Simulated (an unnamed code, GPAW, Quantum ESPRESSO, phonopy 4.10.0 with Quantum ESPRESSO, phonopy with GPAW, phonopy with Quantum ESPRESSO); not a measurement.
# CsH3Pb (Pm-3m): frozen phonons in the unit cell

Is this structure of CsH3Pb (Pm-3m) stable at the zone centre, and do the programs agree?

Main program and level: Quantum ESPRESSO 7.5; DFT PBE, scalar-relativistic, plane waves, JTH PAW pseudopotentials (first level).

The structure was built from a prototype and need not be the compound's stable phase.

## (1) Starting point

The structure is cubic, space group Pm-3m (No. 221). Conventional cell: a = 5.025 Å, b = 5.025 Å, c = 5.025 Å, α = 90.00°, β = 90.00°, γ = 90.00°. Nearest to Cs lie 12 H at 3.55 Å. Pb has 6 H at 2.51 Å nearest. H has 2 Pb at 2.51 Å and 8 H at 3.55 Å and 4 Cs at 3.55 Å nearest. Farther neighbours are not listed.

## (2) A probe with smearing

A cheap run with smearing and empty bands tells whether the crystal has a gap, which sets the smearing width and the k meshes later on.

This step: DFT PBE, scalar-relativistic, plane waves, PAW; PAW set soft_1 (unnamed code).

File input.yaml:

```yaml
crystal:
  lattice:
    - [5.0246, 0.0, 0.0]
    - [0.0, 5.0246, 0.0]
    - [0.0, 0.0, 5.0246]
  atoms:
    - { symbol: Cs, position: [0.0, 0.0, 0.0] }
    - { symbol: Pb, position: [0.5, 0.5, 0.5] }
    - { symbol: H, position: [0.5, 0.5, 0.0] }
    - { symbol: H, position: [0.5, 0.0, 0.5] }
    - { symbol: H, position: [0.0, 0.5, 0.5] }
kpoints:
  mp_grid: { grid: [4, 4, 4] }
hamiltonian:
  xc: pbe
  pseudopotentials: { kind: paw, paw: { folder: soft_1 } }
scf:
  occupations: { method: gaussian, width: 0.1 }
output:
  forces: true
  stress: true
  eigenvalues: true
```

The run is started by

```sh
> dft run input.yaml --threads 4 --pin off --max-ram 9216MiB --backend cpu --events-out ev --progress --plain --runs-dir out
```

Numbers of over 12 decimals in the logs are rounded to 6 here.

The log of the run:

```text
Engine: dft, aarch64-unknown-linux-gnu
Pseudopotentials: kind: paw
Pseudopotential: Cs, paw, valence charge 9, recommended cutoff 420 eV (normal), soft_1/Cs.paw
Pseudopotential: Pb, paw, valence charge 14, recommended cutoff 420 eV (normal), soft_1/Pb.paw
Pseudopotential: H, paw, valence charge 1, recommended cutoff 420 eV (normal), soft_1/H.paw
Functional definition: PBE
  parameter kappa = 0.804
  parameter beta = 0.066725
  exchange = pbe_x(kappa = kappa, mu = beta*pi^2/3)
  correlation = pbe_c(beta = beta)
Crystal: 5 atoms, lattice volume = 126.854 Å³
Basis set: ecut = 420 eV, 2517 PW (Γ), exchange–correlation on 72×72×72 points (8 copies of the dense FFT grid, shifted against one another)
Bands: 18, of which v1, the nominal top of the filled ones, is band 13 counted from 1 (12 counted from 0)
Symmetry: 48 space group operations
Space group: Pm-3m (ITA 221), of the structure as read, at distance tolerance 5.0e-5 Å
[...]
--- Forces (eV/Å), atoms counted from 1 ---
  atom   1  Cs    -0.00000000    -0.00000000     0.00000000
  atom   2  Pb     0.00000000     0.00000000     0.00000000
  atom   3  H      0.00000000     0.00000000    -0.00000000
  atom   4  H      0.00000000    -0.00000000    -0.00000000
  atom   5  H      0.00000000    -0.00000000     0.00000000
  max |Σ_I F_I| component: 8.30e-30 eV/Å
--- Stress (GPa, compression-positive) ---
       -2.646260       0.000000       0.000000
        0.000000      -2.646260       0.000000
        0.000000       0.000000      -2.646260
  P = ⅓ Tr σ = -2.6463 GPa (-26.463 kbar)
--- Band table (eV; the first three rows and the last of 10) ---
  k-point 0: bands = [... 9 lower, -4.7353, 2.5087, 2.5087, 3.7617, 4.8852, 4.8852, 4.8852, 8.5764, ... 1 higher]
  k-point 1: bands = [... 9 lower, -4.3315, 1.2944, 2.6000, 3.5681, 4.8347, 4.8347, 7.1353, 7.8262, ... 1 higher]
  k-point 2: bands = [... 9 lower, -4.0505, 0.4064, 2.7005, 3.8299, 4.7770, 4.7770, 7.2774, 7.8560, ... 1 higher]
  k-point 9: bands = [... 9 lower, -3.7986, 0.6116, 0.6116, 0.6116, 8.3184, 8.3184, 8.3184, 9.4800, ... 1 higher]
[key lines of the parts left out:]
SCF converged after 8 iterations
Free energy (F): -17626.493352 eV
Fermi energy:    4.299868 eV
```

The job ended after 0.75 s (4 threads of Arm Neoverse V1, shared host; peak memory 0.38 GiB; 2.5 s of CPU time).

Worked out from the results:

- pressure: -2.646 GPa
- gap on the k-mesh: 0.9471 eV
- volume per atom: 25.37 Å³

A gap of 0.95 eV opens on this mesh, so the crystal is taken as an insulator; the start stands at -2.6 GPa.

## (3) The level's own cell, Quantum ESPRESSO PBE

A level has its own equilibrium cell, which is sought here; levels that aren't relaxed below take the first one's cell. Plane waves with JTH PAW potentials: the basis doesn't move with the atoms and converges with the cutoff.

This step: DFT PBE, scalar-relativistic, plane waves, JTH PAW pseudopotentials (Quantum ESPRESSO 7.5).

File relax.py:

```python
import os
import numpy as np
from ase.io import read, write
from ase.calculators.espresso import Espresso, EspressoProfile
from ase.constraints import FixSymmetry
from ase.optimize import BFGS
from ase.filters import FrechetCellFilter

def calculator(label):
    return Espresso(profile=EspressoProfile(command='mpirun -n 4 pw.x -nk 4', pseudo_dir=os.path.abspath('pseudo')), directory=label,
                    pseudopotentials={'Cs': 'Cs.upf', 'Pb': 'Pb.upf', 'H': 'H.upf'}, kpts=(6, 6, 6),
                    input_data=dict(ecutwfc=54.0, ecutrho=270.0, occupations='smearing', smearing='gaussian', degauss=0.002, conv_thr=1e-10,
                                    mixing_beta=0.7, electron_maxstep=200, tprnfor=True, tstress=True, disk_io='none'))

atoms = read('POSCAR')
atoms.set_constraint(FixSymmetry(atoms, symprec=1e-3))
atoms.calc = calculator('relax')
opt = BFGS(FrechetCellFilter(atoms), trajectory='relax.traj')
if not opt.run(fmax=0.002, steps=80):
    raise RuntimeError('relaxation not converged')
print('cell', atoms.cell.cellpar().round(4), 'volume per atom', round(atoms.get_volume() / len(atoms), 4))
```

File POSCAR:

```
Cs Pb H 
 1.0000000000000000
     5.0246000000000004    0.0000000000000000    0.0000000000000000
     0.0000000000000000    5.0246000000000004    0.0000000000000000
     0.0000000000000000    0.0000000000000000    5.0246000000000004
 Cs  Pb  H  
   1   1   3
Direct
  0.0000000000000000  0.0000000000000000  0.0000000000000000
  0.5000000000000000  0.5000000000000000  0.5000000000000000
  0.5000000000000000  0.5000000000000000  0.0000000000000000
  0.5000000000000000  0.0000000000000000  0.5000000000000000
  0.0000000000000000  0.5000000000000000  0.5000000000000000
```

The run is started by

```sh
> python relax.py
```

The log of the run:

```text
[clock times left out]
Step          Energy          fmax
BFGS:    0   -17548.073970        0.485921
BFGS:    1   -17548.083472        0.476316
BFGS:    2   -17548.278240        0.195766
BFGS:    3   -17548.303475        0.043142
BFGS:    4   -17548.306475        0.003343
BFGS:    5   -17548.306600        0.000307
cell [ 4.7102  4.7102  4.7102 90.     90.     90.    ] volume per atom 20.8997
```

Step by step:

```tsv
step	energy less that of the first step (eV)	volume (Å³)
1	0.0000	126.85
2	-0.0095	126.33
3	-0.2043	112.04
4	-0.2295	103.04
5	-0.2325	104.61
6	-0.2326	104.50
```

```tsv
conventional cell, symmetrised	before	after	change
a (Å)	5.025	4.710	-6.3 %
b (Å)	5.025	4.710	-6.3 %
c (Å)	5.025	4.710	-6.3 %
volume (Å³/atom)	25.37	20.90	-17.6 %
```

The relaxed structure:

```
Cs Pb H
1.0
     4.71017    0.00000    0.00000
     0.00000    4.71017    0.00000
     0.00000    0.00000    4.71017
Cs Pb H
1 1 3
Cartesian
  0.0000 0.0000 0.0000
  2.3551 2.3551 2.3551
  2.3551 2.3551 0.0000
  2.3551 0.0000 2.3551
  0.0000 2.3551 2.3551
```

Worked out from the results:

```
volume per atom : 20.90 Å³
```

The cutoff is raised for this step, since the stress converges more slowly than the forces and a low one would shrink the cell.

## (4) Displaced cells, Quantum ESPRESSO PBE (own cell)

At the zone centre all cells move alike, so single atoms of the unit cell are moved, by 0.02 Å along the few directions that symmetry leaves unlike.

File forces.py:

```python
import os
import numpy as np
from ase.io import read, write
from ase.calculators.espresso import Espresso, EspressoProfile
from glob import glob

def calculator(label):
    return Espresso(profile=EspressoProfile(command='mpirun -n 4 pw.x -nk 4', pseudo_dir=os.path.abspath('pseudo')), directory=label,
                    pseudopotentials={'Cs': 'Cs.upf', 'Pb': 'Pb.upf', 'H': 'H.upf'}, kpts=(6, 6, 6),
                    input_data=dict(ecutwfc=40.0, ecutrho=200.0, occupations='smearing', smearing='gaussian', degauss=0.002, conv_thr=1e-10,
                                    mixing_beta=0.7, electron_maxstep=200, tprnfor=True, tstress=False, disk_io='none'))

forces = []
for name in sorted(glob('POSCAR-*')):
    atoms = read(name, format='vasp')
    atoms.calc = calculator(name.replace('POSCAR', 'disp'))
    forces.append(atoms.get_forces())
    print(name, 'energy', round(atoms.get_potential_energy(), 6), 'eV  largest force', round(float(abs(forces[-1]).max()), 5), 'eV/A', flush=True)
np.save('forces.npy', np.array(forces))
```

File POSCAR:

```
Cs Pb H 
 1.0000000000000000
     4.7101686000000011    0.0000000000000000    0.0000000000000000
     0.0000000000000000    4.7101686000000011    0.0000000000000000
     0.0000000000000000    0.0000000000000000    4.7101686000000011
 Cs  Pb  H  
   1   1   3
Direct
  0.0000000000000000  0.0000000000000000  0.0000000000000000
  0.4999999999999999  0.4999999999999999  0.4999999999999999
  0.4999999999999999  0.4999999999999999  0.0000000000000000
  0.4999999999999999  0.0000000000000000  0.4999999999999999
  0.0000000000000000  0.4999999999999999  0.4999999999999999
```

File displace.py:

```python
import phonopy
from phonopy.interface.calculator import read_crystal_structure, write_supercells_with_displacements

cell, info = read_crystal_structure('POSCAR', interface_mode='vasp')
ph = phonopy.Phonopy(cell, supercell_matrix=[1, 1, 1], primitive_matrix='P')
ph.generate_displacements(distance=0.02)
write_supercells_with_displacements('vasp', ph.supercell, ph.supercells_with_displacements)
ph.save('phonopy_disp.yaml')
print(len(ph.supercells_with_displacements), 'displaced supercells of', len(ph.supercell), 'atoms')
```

The run is started by

```sh
> python displace.py
> python forces.py
```

The log of the run:

```text
POSCAR-001 energy -17548.231424 eV  largest force 0.02199 eV/A
POSCAR-002 energy -17548.23151 eV  largest force 0.04712 eV/A
POSCAR-003 energy -17548.231979 eV  largest force 0.05707 eV/A
```

The largest force components lie between 0.022 and 0.057 eV/Å. The forces are taken at 40 Ry, well under the cutoff of the relaxation, so they carry a larger basis error.

## (5) Force constants by phonopy, Quantum ESPRESSO PBE (own cell)

Forces over shifts give the constants, symmetry fills in the rest, and the drift of the forces is removed so that the acoustic modes vanish at Γ.

File phonons.py:

```python
import numpy as np
import phonopy

ph = phonopy.load('phonopy_disp.yaml', produce_fc=False, is_nac=False)
f = np.load('forces.npy')
ph.forces = f - f.mean(axis=1, keepdims=True)
ph.produce_force_constants()
ph.symmetrize_force_constants()
ph.run_qpoints([[0, 0, 0]])
print('THz', np.round(ph.qpoints.frequencies[0], 3))
ph.set_irreps([0, 0, 0], degeneracy_tolerance=0.05)
ph.show_irreps()
```

The run is started by

```sh
> python phonons.py
```

The log of the run:

```text
THz [-31.923 -31.923 -31.923  -0.      0.      0.      1.748   1.748   1.748
  10.366  10.366  10.366  12.783  12.783  12.783]

-------------------------------
  Irreducible representations
-------------------------------
q-point: [0. 0. 0.]
Point group: m-3m
Point group at q-point: m-3m

Original rotation matrices:

     1         2         3         4         5         6
 --------  --------  --------  --------  --------  --------
  1  0  0  -1  0  0   0 -1  0   0  1  0  -1  0  0   1  0  0
  0  1  0   0 -1  0   1  0  0  -1  0  0   0 -1  0   0  1  0
  0  0  1   0  0 -1   0  0  1   0  0 -1   0  0  1   0  0 -1

     7         8         9        10        11        12
 --------  --------  --------  --------  --------  --------
  0  1  0   0 -1  0   1  0  0  -1  0  0   0 -1  0   0  1  0
 -1  0  0   1  0  0   0 -1  0   0  1  0  -1  0  0   1  0  0
  0  0  1   0  0 -1   0  0 -1   0  0  1   0  0 -1   0  0  1

    13        14        15        16        17        18
 --------  --------  --------  --------  --------  --------
 -1  0  0   1  0  0   0  1  0   0 -1  0   0  0  1   0  0 -1
  0  1  0   0 -1  0   1  0  0  -1  0  0   1  0  0  -1  0  0
  0  0 -1   0  0  1   0  0 -1   0  0  1   0  1  0   0 -1  0

    19        20        21        22        23        24
 --------  --------  --------  --------  --------  --------
  0  0  1   0  0 -1   0  0  1   0  0 -1   0  0  1   0  0 -1
  0 -1  0   0  1  0  -1  0  0   1  0  0   0  1  0   0 -1  0
  1  0  0  -1  0  0   0 -1  0   0  1  0  -1  0  0   1  0  0

    25        26        27        28        29        30
 --------  --------  --------  --------  --------  --------
  0  0 -1   0  0  1   0  0 -1   0  0  1   0  0 -1   0  0  1
  1  0  0  -1  0  0   0 -1  0   0  1  0  -1  0  0   1  0  0
  0 -1  0   0  1  0  -1  0  0   1  0  0   0  1  0   0 -1  0

    31        32        33        34        35        36
 --------  --------  --------  --------  --------  --------
  0  0 -1   0  0  1   0  1  0   0 -1  0   1  0  0  -1  0  0
[...]
37        38        39        40        41        42
 --------  --------  --------  --------  --------  --------
[...]
43        44        45        46        47        48
 --------  --------  --------  --------  --------  --------
[...]
Transformation matrix:

 1.000  0.000  0.000
 0.000  1.000  0.000
 0.000  0.000  1.000

Rotation matrices after transformation matrix:

     E         i        C4        S4       C4^2       sgh
 --------  --------  --------  --------  --------  --------
[...]
C4        S4       C4^2       sgh       C2        sgd
 --------  --------  --------  --------  --------  --------
[...]
C4^2       sgh       C2        sgd       C3        S6
 --------  --------  --------  --------  --------  --------
[...]
C2        sgd       C3        S6        C4        S4
 --------  --------  --------  --------  --------  --------
[...]
C3        S6        C2        sgd       C3        S6
 --------  --------  --------  --------  --------  --------
[...]
C4        S4        C3        S6        C4        S4
 --------  --------  --------  --------  --------  --------
[...]
0  1  0   0 -1  0   0  0  1   0  0 -1   0  0  1   0  0 -1
  1  0  0  -1  0  0   1  0  0  -1  0  0   0 -1  0   0  1  0

    C3        S6        C2        sgd       C3        S6
 --------  --------  --------  --------  --------  --------
  0 -1  0   0  1  0  -1  0  0   1  0  0   0 -1  0   0  1  0
  0  0  1   0  0 -1   0  0  1   0  0 -1   0  0 -1   0  0  1
 -1  0  0   1  0  0   0  1  0   0 -1  0   1  0  0  -1  0  0

    C2        sgd       C3        S6        C4        S4
 --------  --------  --------  --------  --------  --------
 -1  0  0   1  0  0   0  1  0   0 -1  0   1  0  0  -1  0  0
  0  0 -1   0  0  1   0  0 -1   0  0  1   0  0 -1   0  0  1
  0 -1  0   0  1  0  -1  0  0   1  0  0   0  1  0   0 -1  0

Character table:

  1 ( -31.923): T1u
    ( 3,   0.0) ( 3, 180.0) ( 1,   0.0) ( 1, 180.0) ( 1, 180.0) ( 1,   0.0)
    ( 1,   0.0) ( 1, 180.0) ( 1, 180.0) ( 1,   0.0) ( 1, 180.0) ( 1,   0.0)
    ( 1, 180.0) ( 1,   0.0) ( 1, 180.0) ( 1,   0.0) ( 0,   0.0) ( 0,   0.0)
    ( 1, 180.0) ( 1,   0.0) ( 0,   0.0) ( 0,   0.0) ( 1,   0.0) ( 1, 180.0)
    ( 0,   0.0) ( 0,   0.0) ( 1, 180.0) ( 1,   0.0) ( 0,   0.0) ( 0,   0.0)
    ( 1,   0.0) ( 1, 180.0) ( 0,   0.0) ( 0,   0.0) ( 1,   0.0) ( 1, 180.0)
    ( 0,   0.0) ( 0,   0.0) ( 1, 180.0) ( 1,   0.0) ( 0,   0.0) ( 0,   0.0)
    ( 1, 180.0) ( 1,   0.0) ( 0,   0.0) ( 0,   0.0) ( 1,   0.0) ( 1, 180.0)

  4 (  -0.000): T1u
    ( 3,   0.0) ( 3, 180.0) ( 1,   0.0) ( 1, 180.0) ( 1, 180.0) ( 1,   0.0)
    ( 1,   0.0) ( 1, 180.0) ( 1, 180.0) ( 1,   0.0) ( 1, 180.0) ( 1,   0.0)
    ( 1, 180.0) ( 1,   0.0) ( 1, 180.0) ( 1,   0.0) ( 0,   0.0) ( 0,   0.0)
    ( 1, 180.0) ( 1,   0.0) ( 0,   0.0) ( 0,   0.0) ( 1,   0.0) ( 1, 180.0)
    ( 0,   0.0) ( 0,   0.0) ( 1, 180.0) ( 1,   0.0) ( 0,   0.0) ( 0,   0.0)
    ( 1,   0.0) ( 1, 180.0) ( 0,   0.0) ( 0,   0.0) ( 1,   0.0) ( 1, 180.0)
    ( 0,   0.0) ( 0,   0.0) ( 1, 180.0) ( 1,   0.0) ( 0,   0.0) ( 0,   0.0)
    ( 1, 180.0) ( 1,   0.0) ( 0,   0.0) ( 0,   0.0) ( 1,   0.0) ( 1, 180.0)

  7 (   1.748): T1u
[...]
10 (  10.366): T2u
[...]
13 (  12.783): T1u
    ( 3,   0.0) ( 3, 180.0) ( 1,   0.0) ( 1, 180.0) ( 1, 180.0) ( 1,   0.0)
    ( 1,   0.0) ( 1, 180.0) ( 1, 180.0) ( 1,   0.0) ( 1, 180.0) ( 1,   0.0)
    ( 1, 180.0) ( 1,   0.0) ( 1, 180.0) ( 1,   0.0) ( 0,   0.0) ( 0,   0.0)
    ( 1, 180.0) ( 1,   0.0) ( 0,   0.0) ( 0,   0.0) ( 1,   0.0) ( 1, 180.0)
    ( 0,   0.0) ( 0,   0.0) ( 1, 180.0) ( 1,   0.0) ( 0,   0.0) ( 0,   0.0)
    ( 1,   0.0) ( 1, 180.0) ( 0,   0.0) ( 0,   0.0) ( 1,   0.0) ( 1, 180.0)
    ( 0,   0.0) ( 0,   0.0) ( 1, 180.0) ( 1,   0.0) ( 0,   0.0) ( 0,   0.0)
    ( 1, 180.0) ( 1,   0.0) ( 0,   0.0) ( 0,   0.0) ( 1,   0.0) ( 1, 180.0)
```

Worked out from the results:

```
highest optical zone-centre mode (no LO-TO term) : 426.4 cm⁻¹
lowest optical zone-centre mode                  : -1065 cm⁻¹
```

No LO-TO term; unit eigenvectors of the mass-weighted matrix. Modes at Γ, with each element's share of the kinetic energy (negative means imaginary):

```tsv
mode	frequency (cm⁻¹)	symmetry	Cs %	Pb %	H %
1	-1064.8	T1u	0	0	100
2	-1064.8	T1u	0	0	100
3	-1064.8	T1u	0	0	100
4	0.0	T1u	39	60	1
5	0.0	T1u	39	60	1
6	0.0	T1u	39	60	1
7	58.3	T1u	61	39	0
8	58.3	T1u	61	39	0
9	58.3	T1u	61	39	0
10	345.8	T2u	0	0	100
11	345.8	T2u	0	0	100
12	345.8	T2u	0	0	100
13	426.4	T1u	0	1	99
14	426.4	T1u	0	1	99
15	426.4	T1u	0	1	99
```

Displacements in mode 3 (-1064.8 cm⁻¹), the largest set to 1:
```
Cs1  0.00  0.00  0.00
Pb2  0.00  0.00  0.00
H3  -0.13  0.00  0.00
H4  -0.13  0.00  0.00
H5   1.00  0.00  0.00
```

Displacements in mode 15 (426.4 cm⁻¹), the largest set to 1:
```
Cs1  0.00  0.00  0.00
Pb2 -0.01  0.00  0.00
H3   1.00  0.00  0.00
H4   1.00  0.00  0.00
H5   0.25  0.00  0.00
```

The lowest optical mode at Γ is imaginary, 1065i cm⁻¹.

## (6) The level's own cell, GPAW PBE

A level has its own equilibrium cell, which is sought here; levels that aren't relaxed below take the first one's cell. Plane waves don't move with the atoms and converge with the cutoff; the PAW setups add fixed atomic parts.

This step: DFT PBE, scalar-relativistic, plane waves, GPAW PAW setups (GPAW 26.7.0).

File relax.py:

```python
import os
import numpy as np
from ase.io import read, write
from gpaw import GPAW, PW, FermiDirac
from ase.constraints import FixSymmetry
from ase.optimize import BFGS
from ase.filters import FrechetCellFilter

def calculator(label):
    return GPAW(mode=PW(850), xc='PBE', kpts={'size': (6, 6, 6), 'gamma': True}, occupations=FermiDirac(0.01),
                convergence={'forces': 1e-4, 'density': 1e-7}, maxiter=200, txt=label + '.txt')

atoms = read('POSCAR')
atoms.set_constraint(FixSymmetry(atoms, symprec=1e-3))
atoms.calc = calculator('relax')
opt = BFGS(FrechetCellFilter(atoms), trajectory='relax.traj')
if not opt.run(fmax=0.002, steps=80):
    raise RuntimeError('relaxation not converged')
print('cell', atoms.cell.cellpar().round(4), 'volume per atom', round(atoms.get_volume() / len(atoms), 4))
```

POSCAR is that of step 4.

The run is started by

```sh
> mpirun -n 4 gpaw python relax.py
```

The log of the run:

```text
[clock times left out]
Step          Energy          fmax
BFGS:    0      -14.277480        0.002323
BFGS:    1      -14.277481        0.002267
BFGS:    2      -14.277483        0.000123
cell [ 4.7089  4.7089  4.7089 90.     90.     90.    ] volume per atom 20.8823
cell [ 4.7089  4.7089  4.7089 90.     90.     90.    ] volume per atom 20.8823
cell [ 4.7089  4.7089  4.7089 90.     90.     90.    ] volume per atom 20.8823
cell [ 4.7089  4.7089  4.7089 90.     90.     90.    ] volume per atom 20.8823
```

Little changed from the start: no atom moved by 0.005 Å and no cell edge by 0.1 %.

Worked out from the results:

```yaml
volume_per_atom: 20.88 Å³
```

Its volume is 0.1 % below that of the first level. The cutoff is raised for this step, since the stress converges more slowly than the forces and a low one would shrink the cell.

(Part 1 of 2 ends here.)

[Host names and launcher messages were left out of these logs when they were recorded.]

[Logs are printed without paths, hosts, clocks, repeated set-up lines and the standing remarks that a program may print on its own settings, such as how far it seeks lower states.]

[Hosts, paths, dates, database ids (printed as entryN), source tags and the programs' standing remarks are cut or masked in the printed files.]
